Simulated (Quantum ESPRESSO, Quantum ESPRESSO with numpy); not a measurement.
# Carriers in MgH2 (invented, CdI2 type), part 6 of 6

How do electrons and holes move in MgH2 (invented, CdI2 type)? Find the band edges, their curvature and the transport coefficients against doping.

Quantum ESPRESSO 7.5; DFT LDA, scalar-relativistic, plane waves, GBRV ultrasoft pseudopotentials.

So far. Step 6 (Bands along a path): On this path the gap is indirect, 3.66 eV, with the valence top between K and Γ and the conduction bottom between A and L. The least direct gap is 4.75 eV. Step 9 (Curvature at the band edges): The refined gap is 3.488 eV, 165 meV under the value on the ground-state mesh, which misses an extremum.

## Step 10: Transport from the interpolated bands

The bands are interpolated by star functions and summed on a fine mesh. With rigid bands and one relaxation time τ, the Seebeck coefficient is free of τ and the conductivities scale with it.

This step: DFT LDA, scalar-relativistic, plane waves, GBRV ultrasoft pseudopotentials (Quantum ESPRESSO with numpy post-processing).

This step gave:

- hole density-of-states mass at 300 K: 4.47 m_e, all valleys
- electron density-of-states mass at 300 K: 2 m_e, all valleys; rough where light
- gap used: 3.488 eV

Rigid bands, constant relaxation time; rows that the mesh does not resolve are left out; y agrees with x. Transport, by row, the first 40 of 48 rows:

```csv
T (K),"doping (cm^-3, + holes)",mu - E_VBM (eV),S x (uV/K),S z (uV/K),sigma/tau x (1/(Ω m s)),sigma/tau z (1/(Ω m s)),kappa_e/tau x (W/(m K s)),kappa_e/tau z (W/(m K s)),S² sigma/tau x (W/(m K² s)),S² sigma/tau z (W/(m K² s)),"R_H, B along z (cm³/C)",Lorenz number (1e-8 V²/K²),conductivity mass (m_e),minority/majority carriers,mean S with tau ~ 1/DOS (uV/K)
300,-1.00e21,3.656,-57.9,-55.6,5.16e19,3.34e19,3.49e14,2.25e14,1.73e11,1.03e11,-0.00463,2.25,0.619,8.90e-63,-30.6
300,-3.00e20,3.561,-117.2,-113.7,1.74e19,1.17e19,1.07e14,7.10e13,2.39e11,1.51e11,-0.0145,2.05,0.546,1.20e-60,-77.3
300,-1.00e20,3.509,-193.1,-189.3,5.97e18,4.08e18,3.44e13,2.31e13,2.22e11,1.46e11,-0.0426,1.91,0.528,2.60e-59,-147.6
300,-3.00e19,3.47,-289.1,-285,1.81e18,1.25e18,1.01e13,6.81e12,1.51e11,1.01e11,-0.141,1.85,0.522,4.10e-58,-240.1
300,-1.00e19,3.438,-381.4,-377.2,6.04e17,4.18e17,3.33e12,2.25e12,8.79e10,5.95e10,-0.423,1.83,0.52,4.10e-57,-331.1
300,-3.00e18,3.406,-484.3,-480.1,1.81e17,1.26e17,9.97e11,6.74e11,4.25e10,2.90e10,-1.41,1.82,0.519,4.70e-56,-433.5
300,-1.00e18,3.378,-578.7,-574.5,6.05e16,4.20e16,3.32e11,2.25e11,2.03e10,1.38e10,-4.23,1.82,0.519,4.30e-55,-527.8
300,-1.00e17,3.318,-777,-772.8,6.05e15,4.20e15,3.32e10,2.25e10,3.65e9,2.51e9,-42.3,1.82,0.519,4.30e-53,-726.1
300,1.00e17,0.2009,891.6,893.1,1.92e15,4.81e15,1.03e10,2.57e10,1.53e9,3.84e9,24.3,1.78,0.977,4.30e-53,846.2
300,1.00e18,0.1413,693.2,694.7,1.92e16,4.81e16,1.03e11,2.57e11,9.23e9,2.32e10,2.43,1.78,0.977,4.30e-55,647.9
300,3.00e18,0.1128,598.6,600.1,5.76e16,1.44e17,3.08e11,7.72e11,2.07e10,5.20e10,0.809,1.78,0.977,4.70e-56,553.3
300,1.00e19,0.0815,495.1,496.6,1.92e17,4.81e17,1.03e12,2.58e12,4.71e10,1.19e11,0.242,1.78,0.977,4.20e-57,450.1
300,3.00e19,0.0524,401,402.6,5.76e17,1.44e18,3.09e12,7.74e12,9.26e10,2.34e11,0.08,1.79,0.977,4.60e-58,356.8
300,1.00e20,0.0188,299.4,301,1.92e18,4.81e18,1.03e13,2.59e13,1.72e11,4.36e11,0.0233,1.79,0.978,3.70e-59,258
300,3.00e20,-0.0163,210.3,211.6,5.73e18,1.44e19,3.14e13,7.84e13,2.53e11,6.46e11,0.00713,1.82,0.98,3.20e-60,176.4
300,1.00e21,-0.0698,120.4,120.7,1.89e19,4.79e19,1.09e14,2.73e14,2.74e11,6.97e11,0.00168,1.91,0.988,1.20e-61,105.2
600,-1.00e21,3.643,-108.2,-104.7,4.95e19,3.18e19,6.03e14,3.84e14,5.79e11,3.49e11,-0.00471,2.03,0.646,1.70e-31,-72.9
600,-3.00e20,3.531,-189.6,-185.4,1.62e19,1.06e19,1.80e14,1.16e14,5.82e11,3.66e11,-0.0151,1.85,0.59,5.00e-30,-141.9
600,-1.00e20,3.458,-276.7,-272.1,5.53e18,3.68e18,5.94e13,3.86e13,4.24e11,2.72e11,-0.0446,1.78,0.573,6.10e-29,-225.4
600,-3.00e19,3.39,-377.6,-372.9,1.68e18,1.12e18,1.77e13,1.15e13,2.39e11,1.56e11,-0.148,1.75,0.568,7.60e-28,-325
600,-1.00e19,3.332,-471.5,-466.7,5.60e17,3.74e17,5.89e12,3.84e12,1.24e11,8.15e10,-0.443,1.74,0.566,7.10e-27,-418.4
600,-3.00e18,3.269,-574.9,-570.2,1.68e17,1.12e17,1.77e12,1.15e12,5.56e10,3.65e10,-1.48,1.74,0.565,8.00e-26,-521.7
600,-1.00e18,3.212,-669.5,-664.8,5.60e16,3.75e16,5.89e11,3.84e11,2.51e10,1.66e10,-4.43,1.74,0.565,7.20e-25,-616.3
600,-1.00e17,3.093,-867.9,-863.1,5.60e15,3.75e15,5.89e10,3.84e10,4.22e9,2.79e9,-44.3,1.74,0.565,7.20e-23,-814.6
600,1.00e17,0.4566,969.3,968.5,1.88e15,4.73e15,1.82e10,4.43e10,1.77e9,4.44e9,18.2,1.58,0.996,7.20e-23,942.9
600,1.00e18,0.3376,770.9,770.1,1.88e16,4.73e16,1.82e11,4.43e11,1.12e10,2.81e10,1.82,1.58,0.996,7.20e-25,744.5
600,3.00e18,0.2807,676.2,675.4,5.64e16,1.42e17,5.46e11,1.33e12,2.58e10,6.47e10,0.607,1.58,0.996,8.00e-26,649.9
600,1.00e19,0.2183,572.5,571.7,1.88e17,4.73e17,1.82e12,4.44e12,6.16e10,1.55e11,0.182,1.59,0.996,7.20e-27,546.3
600,3.00e19,0.161,478,477.1,5.64e17,1.42e18,5.47e12,1.33e13,1.29e11,3.23e11,0.0604,1.59,0.996,7.90e-28,452
600,1.00e20,0.0969,374.7,373.8,1.88e18,4.73e18,1.83e13,4.46e13,2.64e11,6.60e11,0.0179,1.6,0.997,6.90e-29,349.7
600,3.00e20,0.0348,281.3,280.2,5.62e18,1.42e19,5.56e13,1.35e14,4.45e11,1.11e12,0.00579,1.62,0.999,6.90e-30,258.7
600,1.00e21,-0.046,181.6,179.7,1.86e19,4.68e19,1.94e14,4.71e14,6.13e11,1.51e12,0.0016,1.7,1.01,4.30e-31,164.7
900,-1.00e21,3.62,-147.4,-143,4.76e19,3.03e19,8.25e14,5.13e14,1.03e12,6.20e11,-0.00479,1.92,0.673,6.50e-21,-108.7
900,-3.00e20,3.485,-237.6,-232.8,1.52e19,9.82e18,2.45e14,1.54e14,8.56e11,5.32e11,-0.0155,1.78,0.632,1.20e-19,-190.1
900,-1.00e20,3.387,-327.9,-323,5.16e18,3.36e18,8.11e13,5.13e13,5.54e11,3.50e11,-0.0462,1.74,0.618,1.30e-18,-277.7
900,-3.00e19,3.289,-430.1,-425.1,1.56e18,1.02e18,2.43e13,1.54e13,2.88e11,1.84e11,-0.153,1.72,0.614,1.50e-17,-378.9
900,-1.00e19,3.203,-524.3,-519.3,5.20e17,3.40e17,8.09e12,5.12e12,1.43e11,9.17e10,-0.46,1.71,0.612,1.40e-16,-472.9
900,-3.00e18,3.109,-627.9,-622.9,1.56e17,1.02e17,2.43e12,1.54e12,6.16e10,3.96e10,-1.53,1.71,0.612,1.60e-15,-576.3
900,-1.00e18,3.024,-722.6,-717.5,5.21e16,3.40e16,8.09e11,5.12e11,2.72e10,1.75e10,-4.6,1.71,0.612,1.40e-14,-670.9
900,-1.00e17,2.845,-921,-915.9,5.21e15,3.40e15,8.09e10,5.12e10,4.42e9,2.86e9,-46,1.71,0.612,1.40e-12,-869.3
```

Mean of the diagonal. The Seebeck coefficient by p-type doping:

```csv
p-type doping (cm^-3),300 K (μV/K),600 K (μV/K),900 K (μV/K)
1.0e17,892,969,1010
1.0e18,694,771,811
3.0e18,599,676,717
1.0e19,496,572,613
3.0e19,402,478,518
1.0e20,300,374,415
3.0e20,211,281,320
1.0e21,120,181,219
```

Density of states against energy, zero at the valence-band maximum; read off at these points:

```csv
energy (eV),density of states (states/eV/cell)
-1.500,0.463
-1.250,0.624
-1.000,2.51
-0.750,1.30
-0.500,1.00
-0.250,0.79
0.000,0.126
0.250,0
0.500,0
0.750,0
1.000,0
1.250,0
1.500,0
1.750,0
2.000,0
2.250,0
2.500,0
2.750,0
3.000,0
3.250,0
3.500,0.059
3.750,0.386
4.000,0.494
4.250,0.736
4.500,1.24
4.700,1.35
4.750,1.22
```

Settings: bands on 18×18×10 points, 1870 star functions (5 a point), sums on 96×96×55; no shift of the gap.

The thermal density-of-states mass of electrons, 2 mₑ, agrees with 2.0 mₑ from the curvature and the valley count.

## Step 11: Outcome

| Item | Value |
| --- | --- |
| gap | 3.488 eV, indirect |
| valence-band maximum | Γ–K at 0.55 |
| conduction-band minimum | k = (0, 0.45, -0.39) |
| electron masses (mₑ) | 0.271, 0.735, 1.06 |
| electron valleys | 6 |
| hole masses (mₑ) | 0.588, 0.868, 3.41 |
| hole valleys | 6 |
| Seebeck coefficient at 300 K, n-type 1e19 cm⁻³ (x, y, z) | -381, -381, -377 µV/K |
| Seebeck coefficient at 300 K, p-type 1e19 cm⁻³ (x, y, z) | 495, 495, 497 µV/K |

In words: MgH2 (invented, CdI2 type) has an indirect gap of 3.49 eV at this level, from Γ–K at 0.55 to k = (0, 0.45, -0.39), with conductivity masses of 0.50 mₑ (from the curvature) for electrons and 0.95 mₑ for holes. The conduction valley is strongly anisotropic: its heaviest mass is 3.9 times its lightest. At 1e20 cm⁻³ and 300 K the power factor over τ is larger for holes, by a factor of 1.3; equal relaxation times are assumed, which favours heavy bands. Between 1e17 and 1e18 cm⁻³ the Seebeck coefficient of holes falls by 198 µV/K, the (k/e) ln 10 = 198 µV/K a decade of a non-degenerate gas. Semilocal functionals usually give gaps that are too small, and light masses that are too light along with them. The structure was built on a prototype and is not known to exist; its stability against other structures was not tested.

Measured cost of this study's runs, whether or not they are used above (Quantum ESPRESSO's pw.x, LDA, MgH2, 3 atoms, cutoff 45 Ry), all on 4 MPI ranks of Arm Neoverse V1, shared host:

| run | k-mesh | dense mesh | runs | wall time |
| --- | --- | --- | --- | --- |
| SCF | 9×9×4 | – | 2 | 2.3 to 2.6 s each |
| cell relaxation | 9×9×4 | – | 1 | 34 s |
| states at fixed density | 18×18×10 | 18×18×10 | 1 | 10 s |
| bands at fixed density | – | – | 4 | 1.9 to 5 s each |

Each time is that of one step. Some steps read the files of earlier runs, which need not all be listed here.

[Launcher and loader lines and one remark on files are left out of these logs.]

[Logs are printed without paths, hosts, clocks, repeated set-up lines and the standing remarks that a program may print on its own settings, such as how far it seeks lower states.]

[Hosts, paths, dates, database ids (printed as entryN), source tags and the programs' standing remarks are cut or masked in the printed files.]
